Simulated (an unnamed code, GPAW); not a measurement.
# STM contrast on a 8-layer slab of Pt(111)

What would a tunnelling microscope show on a 8-layer slab of Pt(111)?

Method: unnamed-code plane waves; slab in vacuum with a dipole correction, relaxation; PAW set soft_1, in the first sound run; inputs show where later runs differ, in GPAW 26.7.0 and the unnamed code.

## (1) The structure

The cell holds 8 atoms: 8 Pt. Cell: a = 2.772 Å, b = 2.772 Å, c = 31.842 Å, α = 90.0°, β = 90.0°, γ = 60.0°. Vacuum lies along c.

## (2) Relaxing the atoms

Forces are removed first; all later runs use this geometry. The lowest 4 atoms are held at bulk positions and keep their forces.

input.yaml reads:

```yaml
crystal:
  lattice:
    - [2.7718585823, 0.0, 0.0]
    - [1.3859292911, 2.4004999479, 0.0]
    - [0.0, 0.0, 31.8424913866]
  atoms:
    - { symbol: Pt, position: [0.6666666667, 0.6666666667, 0.2512366229] }
    - { symbol: Pt, position: [0.0, 0.0, 0.3223118735] }
    - { symbol: Pt, position: [0.3333333333, 0.3333333333, 0.3933871241] }
    - { symbol: Pt, position: [0.6666666667, 0.6666666667, 0.4644623747] }
    - { symbol: Pt, position: [0.0, 0.0, 0.5355376253] }
    - { symbol: Pt, position: [0.3333333333, 0.3333333333, 0.6066128759] }
    - { symbol: Pt, position: [0.6666666667, 0.6666666667, 0.6776881265] }
    - { symbol: Pt, position: [0.0, 0.0, 0.7487633771] }
kpoints:
  mp_grid: { grid: [13, 13, 1] }
hamiltonian:
  xc: pbe
  pseudopotentials: { kind: paw, paw: { folder: soft_1 } }
scf:
  occupations: { method: fermi_dirac, width: 0.1 }
efield:
  axis: 3
  dipole_correction: true
  ramp_width: 0.05
relax:
  f_tol: 0.02
  max_steps: 60
  constraints: [{ sites: [0, 1, 2, 3] }]
output:
  write_potential: true
  write_density: true
  volumetric_format: npy
```

On the command line:

```console
$ dft run input.yaml --threads 4 --pin off --max-ram 8192MiB --backend cpu --events-out ev --progress --plain --runs-dir out
```

Numbers of over 12 decimals in the logs are rounded to 6 here.

The program printed:

```text
Engine: dft, aarch64-unknown-linux-gnu
Pseudopotentials: kind: paw
Pseudopotential: Pt, paw, valence charge 18, recommended cutoff 420 eV (normal), soft_1/Pt.paw
Functional definition: PBE
  parameter kappa = 0.804
  parameter beta = 0.066725
  exchange = pbe_x(kappa = kappa, mu = beta*pi^2/3)
  correlation = pbe_c(beta = beta)
Crystal: 8 atoms, lattice volume = 211.875 Å³
Basis set: ecut = 420 eV, 4151 PW (Γ), exchange–correlation on 40×40×432 points (8 copies of the dense FFT grid, shifted against one another)
Bands: 87, of which v1, the nominal top of the filled ones, is band 72 counted from 1 (71 counted from 0)
Symmetry: 6 space group operations
k-points: 21 of 169 (time reversal used)
Non-local potential: Pt, projectors of the file, l = 0: 3, l = 1: 2, l = 2: 2, l = 3: 1
PAW form: soft (Blöchl's): semilocal exchange-correlation on the pseudo side does not see the compensation charge
PAW one-centre angular grid: Pt, 590 points (default); XC on 64 Gauss nodes
Initial density: superposition of atomic densities (neutral atoms: chi_scale 0, normalization atom)
Initial wavefunctions: pseudopotential atomic-orbital guess
Functional: x = pbe(κ = 0.804, μ = 0.219515), c = pbe(β = 0.066725)
SCF iter   1: F=—  HF=-100199.286450 eV  |F-HF|=—  |Δ(HF+E_count)|=         —  Δρ=6.70e-2  dr2=1.76e1  ethr=3.10e-3  p=0.000 e·Å  D=1.34e-13 V/Å  ΔV_dip=-0.00 eV  dr2_dipole=3.32e-6  V_vac-E_F(+/−)=4.58/4.58 eV  ⟨swp⟩=7.0  Hψ=7132  notcnv=0  defer=22
efield: sawtooth ramp at fractional position 0.9750 (placed from the atoms, in the widest stretch of the axis that holds none; the zero of the levels goes with the place), width 0.0500; the density the first Hamiltonian is built on has a dipole p = 0.000 e·Å; the dipole correction subtracts the counter field D = 1.34e-13 V/Å, which shifts the + side's vacuum level by -0.00 eV against the − side's; the planar-averaged density in the ramp window peaks in size at 8.2e-6 e/Å³
preconditioner: auto → LDOS  [metal: Δε(μ)=0.004 eV  Ē_g=7.932 eV  σ=0.100 eV  W_gap=0.01  n_scr=24 (ndim 8)  ℏωp=22.8 eV  f_vac=0.402  D(μ)=14.11/eV (n_scr^D=172)  β→1.0]
SCF iter   2: F=—  HF=-100198.662387 eV  |F-HF|=—  |Δ(HF+E_count)|=   6.24e-1  Δρ=5.54e-2  dr2=7.57e0  ethr=3.10e-3  p=0.000 e·Å  D=3.03e-4 V/Å  ΔV_dip=-0.01 eV  dr2_dipole=1.13e-3  V_vac-E_F(+/−)=5.65/5.66 eV  ⟨swp⟩=3.0  Hψ=4504  notcnv=0  defer=69
SCF iter   3: F=—  HF=-100196.649544 eV  |F-HF|=—  |Δ(HF+E_count)|=    2.01e0  Δρ=1.03e-2  dr2=6.46e-1  ethr=3.10e-3  p=-0.000 e·Å  D=-2.04e-4 V/Å  ΔV_dip=0.01 eV  dr2_dipole=2.14e-4  V_vac-E_F(+/−)=5.66/5.65 eV  ⟨swp⟩=2.0  Hψ=3538  notcnv=0  defer=78
SCF iter   4: F=—  HF=-100196.578422 eV  |F-HF|=—  |Δ(HF+E_count)|=   7.11e-2  Δρ=2.87e-3  dr2=7.70e-2  ethr=4.48e-4  p=0.000 e·Å  D=1.61e-5 V/Å  ΔV_dip=-0.00 eV  dr2_dipole=1.17e-4  V_vac-E_F(+/−)=5.59/5.59 eV  ⟨swp⟩=3.2  Hψ=3223  notcnv=0  defer=78
SCF iter   5: F=—  HF=-100196.567972 eV  |F-HF|=—  |Δ(HF+E_count)|=   1.05e-2  Δρ=1.10e-3  dr2=8.38e-3  ethr=5.35e-5  p=-0.000 e·Å  D=-3.74e-5 V/Å  ΔV_dip=0.00 eV  dr2_dipole=5.10e-5  V_vac-E_F(+/−)=5.67/5.67 eV  ⟨swp⟩=2.2  Hψ=2689  notcnv=0  defer=78
SCF iter   6: F=—  HF=-100196.567909 eV  |F-HF|=—  |Δ(HF+E_count)|=   6.26e-5  Δρ=4.95e-4  dr2=1.96e-3  ethr=5.82e-6  p=0.000 e·Å  D=7.33e-6 V/Å  ΔV_dip=-0.00 eV  dr2_dipole=4.56e-6  V_vac-E_F(+/−)=5.65/5.65 eV  ⟨swp⟩=2.0  Hψ=2711  notcnv=0  defer=78
SCF iter   7: F=—  HF=-100196.567797 eV  |F-HF|=—  |Δ(HF+E_count)|=   1.12e-4  Δρ=2.37e-4  dr2=3.94e-4  ethr=1.36e-6  p=0.000 e·Å  D=6.68e-7 V/Å  ΔV_dip=-0.00 eV  dr2_dipole=4.06e-7  V_vac-E_F(+/−)=5.64/5.64 eV  ⟨swp⟩=2.0  Hψ=2214  notcnv=0  defer=78
SCF iter   8: F=—  HF=-100196.567793 eV  |F-HF|=—  |Δ(HF+E_count)|=   4.52e-6  Δρ=8.08e-5  dr2=3.37e-5  ethr=2.74e-7  p=0.000 e·Å  D=8.35e-7 V/Å  ΔV_dip=-0.00 eV  dr2_dipole=7.78e-7  V_vac-E_F(+/−)=5.65/5.65 eV  ⟨swp⟩=2.1  Hψ=2370  notcnv=0  defer=78
SCF iter   9: F=-100196.567789 eV  HF=-100196.567791 eV  |F-HF|=2.66e-6  |Δ(HF+E_count)|=   1.27e-6  Δρ=3.29e-5  dr2=3.69e-6  ethr=6.94e-9  p=0.000 e·Å  D=1.79e-6 V/Å  ΔV_dip=-0.00 eV  dr2_dipole=1.55e-7  V_vac-E_F(+/−)=5.65/5.65 eV  ⟨swp⟩=12.7  Hψ=15976  notcnv=0
SCF 1 converged in 9 iterations: F = -100196.567789 eV  dr2 = 3.69e-6
  greatest PAW one-centre occupation: 1.000 electrons in one spin orbital (limit 2), on the Pt atom at site 5 (counted from 0), in its partial waves of l = 0
relax step   1: F+E_penalty+E_count = -100196.56778875 eV  Δ(F+E_penalty+E_count) = +0.000e0 eV  max|allowed force component| = 5.622e-1 eV/Å  Δτ_max = 0.0000 Å  (9 SCF iters, dr2 threshold 1.00e-5 eV, accepted)
Initial density: handed on by an earlier stage of this run
Initial wavefunctions: those handed on with the density
iter 1 solved again at ethr=8.58e-4 eV; its pass at ethr=3.10e-3 eV (dr2=1.24e0 eV) is discarded
SCF iter   1: F=—  HF=-100196.649252 eV  |F-HF|=—  |Δ(HF+E_count)|=         —  Δρ=9.58e-3  dr2=1.35e0  ethr=8.58e-4  p=0.000 e·Å  D=2.25e-6 V/Å  ΔV_dip=-0.00 eV  dr2_dipole=1.02e0  V_vac-E_F(+/−)=5.66/5.66 eV  ⟨swp⟩=1.3  Hψ=6624  notcnv=0  defer=73
efield: sawtooth ramp at fractional position 0.9750 (handed on by an earlier solve), width 0.0500; the density the first Hamiltonian is built on has a dipole p = 0.000 e·Å; the dipole correction subtracts the counter field D = 2.25e-6 V/Å, which shifts the + side's vacuum level by -0.00 eV against the − side's; the planar-averaged density in the ramp window peaks in size at 7.7e-6 e/Å³
eigensolver tolerance schedule calibrated: the retry pair's looser diagonalisation under-reported the residual by θ = 0.08 (0.15/decade); ethr = c·dr2/N_el runs at the constant in force after the calibration composes with the one it found (an armed cap, an earlier calibration), c = 4.3e-2
preconditioner: auto → LDOS  [metal: Δε(μ)=0.005 eV  Ē_g=8.006 eV  σ=0.100 eV  W_gap=0.01  n_scr=24 (ndim 8)  ℏωp=22.8 eV  f_vac=0.395  D(μ)=14.91/eV (n_scr^D=186)  β→1.0]
SCF iter   2: F=—  HF=-100196.635280 eV  |F-HF|=—  |Δ(HF+E_count)|=   1.40e-2  Δρ=4.50e-3  dr2=1.40e-1  ethr=4.05e-4  p=0.003 e·Å  D=2.44e-3 V/Å  ΔV_dip=-0.08 eV  dr2_dipole=8.57e-5  V_vac-E_F(+/−)=5.57/5.65 eV  ⟨swp⟩=2.3  Hψ=2934  notcnv=0  defer=73
SCF iter   3: F=—  HF=-100196.617216 eV  |F-HF|=—  |Δ(HF+E_count)|=   1.81e-2  Δρ=2.17e-3  dr2=3.19e-2  ethr=4.20e-5  p=-0.004 e·Å  D=-3.63e-3 V/Å  ΔV_dip=0.12 eV  dr2_dipole=2.98e-3  V_vac-E_F(+/−)=5.77/5.65 eV  ⟨swp⟩=3.0  Hψ=3387  notcnv=0  defer=73
[...]
SCF iter   5: F=—  HF=-100196.626940 eV  |F-HF|=—  |Δ(HF+E_count)|=   2.22e-5  Δρ=7.95e-5  dr2=6.19e-5  ethr=2.90e-7  p=-0.002 e·Å  D=-1.59e-3 V/Å  ΔV_dip=0.05 eV  dr2_dipole=8.96e-6  V_vac-E_F(+/−)=5.70/5.65 eV  ⟨swp⟩=2.2  Hψ=2427  notcnv=0  defer=75
SCF iter   6: F=—  HF=-100196.626940 eV  |F-HF|=—  |Δ(HF+E_count)|=   7.75e-7  Δρ=3.87e-5  dr2=1.47e-5  ethr=4.30e-8  p=-0.002 e·Å  D=-1.59e-3 V/Å  ΔV_dip=0.05 eV  dr2_dipole=3.86e-7  V_vac-E_F(+/−)=5.70/5.65 eV  ⟨swp⟩=2.1  Hψ=2594  notcnv=0  defer=75
SCF iter   7: F=-100196.626938 eV  HF=-100196.626939 eV  |F-HF|=1.45e-6  |Δ(HF+E_count)|=   1.24e-6  Δρ=1.71e-5  dr2=1.71e-6  ethr=4.85e-9  p=-0.002 e·Å  D=-1.61e-3 V/Å  ΔV_dip=0.05 eV  dr2_dipole=8.70e-9  V_vac-E_F(+/−)=5.70/5.65 eV  ⟨swp⟩=12.4  Hψ=15545  notcnv=0
SCF 3 converged in 7 iterations: F = -100196.626938 eV  dr2 = 1.71e-6
relax step   3: F+E_penalty+E_count = -100196.62693779 eV  Δ(F+E_penalty+E_count) = -1.431e-2 eV  max|allowed force component| = 2.243e-2 eV/Å  Δτ_max = 0.0939 Å  (7 SCF iters, dr2 threshold 6.98e-6 eV, accepted)
SCF iter   1: F=—  HF=-100196.627226 eV  |F-HF|=—  |Δ(HF+E_count)|=         —  Δρ=1.06e-3  dr2=5.99e-3  ethr=2.26e-5  p=-0.002 e·Å  D=-1.61e-3 V/Å  ΔV_dip=0.05 eV  dr2_dipole=3.31e-3  V_vac-E_F(+/−)=5.70/5.65 eV  ⟨swp⟩=2.9  Hψ=3515  notcnv=0  defer=76
efield: sawtooth ramp at fractional position 0.9750 (handed on by an earlier solve), width 0.0500; the density the first Hamiltonian is built on has a dipole p = -0.002 e·Å; the dipole correction subtracts the counter field D = -1.61e-3 V/Å, which shifts the + side's vacuum level by +0.05 eV against the − side's; the planar-averaged density in the ramp window peaks in size at 1.1e-5 e/Å³
preconditioner: auto → LDOS  [metal: Δε(μ)=0.005 eV  Ē_g=7.981 eV  σ=0.100 eV  W_gap=0.01  n_scr=24 (ndim 8)  ℏωp=22.8 eV  f_vac=0.392  D(μ)=15.13/eV (n_scr^D=186)  β→1.0]
SCF iter   2: F=—  HF=-100196.627017 eV  |F-HF|=—  |Δ(HF+E_count)|=   2.09e-4  Δρ=4.86e-4  dr2=1.20e-3  ethr=4.16e-6  p=-0.001 e·Å  D=-1.17e-3 V/Å  ΔV_dip=0.04 eV  dr2_dipole=2.18e-4  V_vac-E_F(+/−)=5.68/5.65 eV  ⟨swp⟩=2.0  Hψ=3018  notcnv=0  defer=76
SCF iter   3: F=—  HF=-100196.626818 eV  |F-HF|=—  |Δ(HF+E_count)|=   1.99e-4  Δρ=2.32e-4  dr2=2.52e-4  ethr=8.31e-7  p=-0.002 e·Å  D=-1.90e-3 V/Å  ΔV_dip=0.06 eV  dr2_dipole=5.62e-6  V_vac-E_F(+/−)=5.71/5.65 eV  ⟨swp⟩=3.0  Hψ=3032  notcnv=0  defer=76
SCF iter   4: F=—  HF=-100196.626775 eV  |F-HF|=—  |Δ(HF+E_count)|=   4.27e-5  Δρ=6.01e-5  dr2=1.57e-5  ethr=1.75e-7  p=-0.002 e·Å  D=-1.67e-3 V/Å  ΔV_dip=0.05 eV  dr2_dipole=1.87e-6  V_vac-E_F(+/−)=5.70/5.65 eV  ⟨swp⟩=2.3  Hψ=2687  notcnv=0  defer=76
SCF iter   5: F=—  HF=-100196.627183 eV  |F-HF|=—  |Δ(HF+E_count)|=   4.08e-4  Δρ=1.93e-5  dr2=3.36e-6  ethr=1.09e-8  p=-0.002 e·Å  D=-1.65e-3 V/Å  ΔV_dip=0.05 eV  dr2_dipole=2.61e-7  V_vac-E_F(+/−)=5.70/5.65 eV  ⟨swp⟩=2.1  Hψ=2713  notcnv=0  defer=76
SCF iter   6: F=—  HF=-100196.627183 eV  |F-HF|=—  |Δ(HF+E_count)|=   2.77e-8  Δρ=1.21e-5  dr2=1.33e-6  ethr=2.34e-9  p=-0.002 e·Å  D=-1.65e-3 V/Å  ΔV_dip=0.05 eV  dr2_dipole=5.94e-9  V_vac-E_F(+/−)=5.70/5.65 eV  ⟨swp⟩=2.0  Hψ=2531  notcnv=0  defer=76
SCF iter   7: F=—  HF=-100196.627183 eV  |F-HF|=—  |Δ(HF+E_count)|=   6.20e-9  Δρ=3.76e-6  dr2=1.49e-7  ethr=9.23e-10  p=-0.002 e·Å  D=-1.65e-3 V/Å  ΔV_dip=0.05 eV  dr2_dipole=2.52e-9  V_vac-E_F(+/−)=5.70/5.65 eV  ⟨swp⟩=2.0  Hψ=2252  notcnv=0  defer=76
SCF iter   8: F=-100196.627183 eV  HF=-100196.627183 eV  |F-HF|=7.93e-9  |Δ(HF+E_count)|=   9.55e-9  Δρ=1.38e-6  dr2=6.54e-9  ethr=6.94e-11  p=-0.002 e·Å  D=-1.65e-3 V/Å  ΔV_dip=0.05 eV  dr2_dipole=1.16e-9  V_vac-E_F(+/−)=5.70/5.65 eV  ⟨swp⟩=10.1  Hψ=12982  notcnv=0
SCF 4 converged in 8 iterations: F = -100196.627183 eV  dr2 = 6.54e-9
relax step   4: F+E_penalty+E_count = -100196.62718315 eV  Δ(F+E_penalty+E_count) = -2.454e-4 eV  max|allowed force component| = 2.554e-3 eV/Å  Δτ_max = 0.0146 Å  (8 SCF iters, accepted)
NSCF: frozen V_eff on 21 k-points
the band table was solved once a step of the walk had ended and its energy, with any forces and stress, was formed, with the checks that follow a solve (9388 applications of the Hamiltonian). They found nothing against the state; the energy, forces and stress were not computed again (output.eigenvalues in the input reference)
WARN: The output density's exchange-correlation potential varies sharply where the density is thin. Do not read a vacuum level from v_tot or v_xc, or from such a field of the output density. On a cell that repeats whose density bears no net charge and no dipole along the vacuum's axis use v_es (v_loc + v_h of the components); under efield.dipole_correction with no amplitude use v_es + v_field, which holds any externa [...]
SCF converged after 8 iterations
Free energy (F): -100196.627183 eV
Harris-Foulkes:  -100196.627183 eV  (|F-HF|=7.93e-9)
Internal energy: -100196.150298 eV  (E = F + TS)
E sigma→0 (E₀):  -100196.388741 eV
Entropy (-TS):   -0.476885 eV (-59.611 meV/atom)
Fermi energy:    10.839072 eV
Dipole field:    D = -0.001693 V/Å  (p = -0.001983 e·Å, saw-weighted, corrected)
Work function:   Φ+ = 5.7007 eV   Φ− = 5.6468 eV
Levels:          The Fermi level and band energies are counted from a zero that moves with the ramp; work functions are not
--- Per-component energies (eV) ---
  E_band       = -2806.270302
  E_kinetic    = 4771.343992
  E_local      = -281534.792080  (includes V_loc(G=0)·N_el)
  E_nonlocal   = 1630.585742
  E_hartree    = 138516.922338
  E_xc         = -1856.178273
  E_vxc        = -2167.647563  (∫ρ·V_xc dr)
  E_paw        = -75870.494564  (= ΣΔE_a)
  E_vpaw       = -2539.638488  (= ΣTr[D̂ρ^β])
  E_aug_tail   = 0.009085  (compensation charges beyond the density's cutoff)
  E_efield     = 0.000002  (sawtooth field / dipole correction)
  E_vefield    = 0.019917  (∫n·V_field dr)
  E_ewald      = 114146.453460
  E_smearing   = -0.476885  (= −TS)
  E_closure    = -0.000000  (closes the sum)
  Σ components = -100196.627183   (vs F -100196.627183, Δ=0.00e0)
--- Forces (eV/Å), atoms counted from 1 ---
  atom   1  Pt    -0.00000000     0.00000000    -0.56061975
  atom   2  Pt     0.00000000    -0.00000000     0.19616752
  atom   3  Pt    -0.00000000    -0.00000000    -0.02129379
  atom   4  Pt     0.00000000    -0.00000000     0.38218903
  atom   5  Pt     0.00000000    -0.00000000     0.00255358
  atom   6  Pt     0.00000000     0.00000000    -0.00176132
  atom   7  Pt    -0.00000000    -0.00000000     0.00102288
  atom   8  Pt    -0.00000000     0.00000000     0.00175538
  max |Σ_I F_I| component: 1.35e-5 eV/Å
--- Band table (eV; the first three rows and the last of 21) ---
  k-point 0: bands = [... 68 lower, 9.3523, 9.5972, 9.5972, 9.9698, 9.9698, 10.3566, 10.3566, 10.6916, ... 11 higher]
  k-point 1: bands = [... 68 lower, 9.3927, 9.6132, 9.6408, 9.8344, 9.9760, 9.9866, 10.3621, 10.4276, ... 11 higher]
  k-point 2: bands = [... 68 lower, 9.2624, 9.3895, 9.6370, 9.6770, 9.9829, 10.2801, 10.3691, 10.7167, ... 11 higher]
  k-point 20: bands = [... 68 lower, 10.5842, 10.6155, 10.6811, 10.8326, 14.6013, 14.9861, 15.5724, 15.9173, ... 11 higher]
--- Relaxed structure (4 steps of the walk, 4 accepted, 0 SCFs on fresh bases) ---
  F+E_penalty+E_count = -100196.62718315 eV   max|allowed force component| = 2.554e-3 eV/Å
  atoms:
    - { symbol: Pt, position: [0.666667, 0.666667, 0.2512366229] }
    - { symbol: Pt, position: [0.0, 0.0, 0.3223118735] }
    - { symbol: Pt, position: [0.333333, 0.333333, 0.393387] }
    - { symbol: Pt, position: [0.666667, 0.666667, 0.4644623747] }
    - { symbol: Pt, position: [1.0375642576069325e-18, -5.187821288034642e-19, 0.537651] }
    - { symbol: Pt, position: [0.333333, 0.333333, 0.610638] }
    - { symbol: Pt, position: [0.666667, 0.666667, 0.683543] }
    - { symbol: Pt, position: [4.18370435389343e-18, -2.0918521769467145e-18, 0.757286] }
```

Wall time 44 s (4 threads of Arm Neoverse V1, shared host); peak memory 0.81 GiB.

Relaxation path:

| step | energy less that of the first step (eV) | largest force component (eV/Å) |
| --- | --- | --- |
| 1 | 0.0000 | 0.5622 |
| 2 | -0.0448 | 0.3342 |
| 3 | -0.0591 | 0.0224 |
| 4 | -0.0594 | 0.0026 |

Forces are held to the 6 operations that the run works with; a distortion that breaks them can't arise in this run.

The atoms that moved most (Å):

| atom | dx | dy | dz | length |
| --- | --- | --- | --- | --- |
| Pt8 | 0.000 | 0.000 | 0.271 | 0.271 |
| Pt7 | 0.000 | 0.000 | 0.186 | 0.186 |
| Pt6 | 0.000 | 0.000 | 0.128 | 0.128 |
| Pt5 | 0.000 | 0.000 | 0.067 | 0.067 |

This step gave:

```
free energy             : -100196.6272 eV
smearing term TS        : 0.4769 eV
symmetry operations     : 6
upper work function     : 5.701 eV
lower work function     : 5.647 eV
dipole along the normal : -0.001983 e·Å
dipole field            : -0.001693 V/Å
vacuum level above      : 16.54 eV
vacuum level below      : 16.49 eV
```

The electrostatic potential energy of an electron (with the applied field's), less the Fermi level, planar mean oscillates, so the rows of the table below give means over windows of 2.36 Å about each position, cut where the curve ends. Its maxima inside the range that stand out by 2 % of the span (Å: eV): 9.1: -0.332, 11.4: -0.609, 13.7: -0.620, 15.9: 0.0406, 18.3: 0.0467, 20.6: 0.0180, 23.0: 0.440. Its minima: 8.0: -23.3, 10.3: -23.5, 12.5: -23.6, 14.7: -23.5, 17.1: -23.5, 19.5: -23.5, 21.8: -23.4, 24.2: -23.1.

Electrostatic potential energy of an electron (with the applied field's), less the Fermi level, planar mean against z; means over each step:

| z (Å) | electrostatic potential energy of an electron (with the applied field's), less the Fermi level, planar mean (eV) |
| --- | --- |
| 1.18 | 5.65 |
| 3.54 | 5.65 |
| 5.90 | 4.76 |
| 8.26 | -11.4 |
| 10.62 | -11.9 |
| 12.98 | -12.0 |
| 15.34 | -11.7 |
| 17.70 | -11.7 |
| 20.06 | -11.7 |
| 22.42 | -11.4 |
| 24.78 | -8.32 |
| 27.14 | 5.64 |
| 29.50 | 5.70 |

The valence density, planar mean oscillates, so the rows of the table below give means over windows of 2.36 Å about each position, cut where the curve ends. Its maxima inside the range that stand out by 2 % of the span (Å: e/Å³): 8.0: 2.31, 10.3: 2.32, 12.5: 2.34, 14.7: 2.32, 17.1: 2.33, 19.5: 2.33, 21.8: 2.31, 24.2: 2.29. Its minima: 9.1: 0.324, 11.4: 0.326, 13.7: 0.328, 15.9: 0.294, 18.3: 0.296, 20.6: 0.297, 23.0: 0.291.

Valence density, planar mean against z; means over each step:

| z (Å) | valence density, planar mean (e/Å³) |
| --- | --- |
| 3.54 | 4.7e-5 |
| 5.90 | 0.0421 |
| 8.26 | 1.16 |
| 10.62 | 1.17 |
| 12.98 | 1.18 |
| 15.34 | 1.16 |
| 17.70 | 1.16 |
| 20.06 | 1.16 |
| 22.42 | 1.15 |
| 24.78 | 0.985 |
| 27.14 | 0.00274 |
| 29.50 | 3.3e-6 |

The relaxation lowered the energy of the cell by 0.0594 eV.

[end of part 1 of 2]

[Logs are printed without paths, hosts, clocks, repeated set-up lines and the standing remarks that a program may print on its own settings, such as how far it seeks lower states.]

[Hosts, paths, dates, database ids (printed as entryN), source tags and the programs' standing remarks are cut or masked in the printed files.]
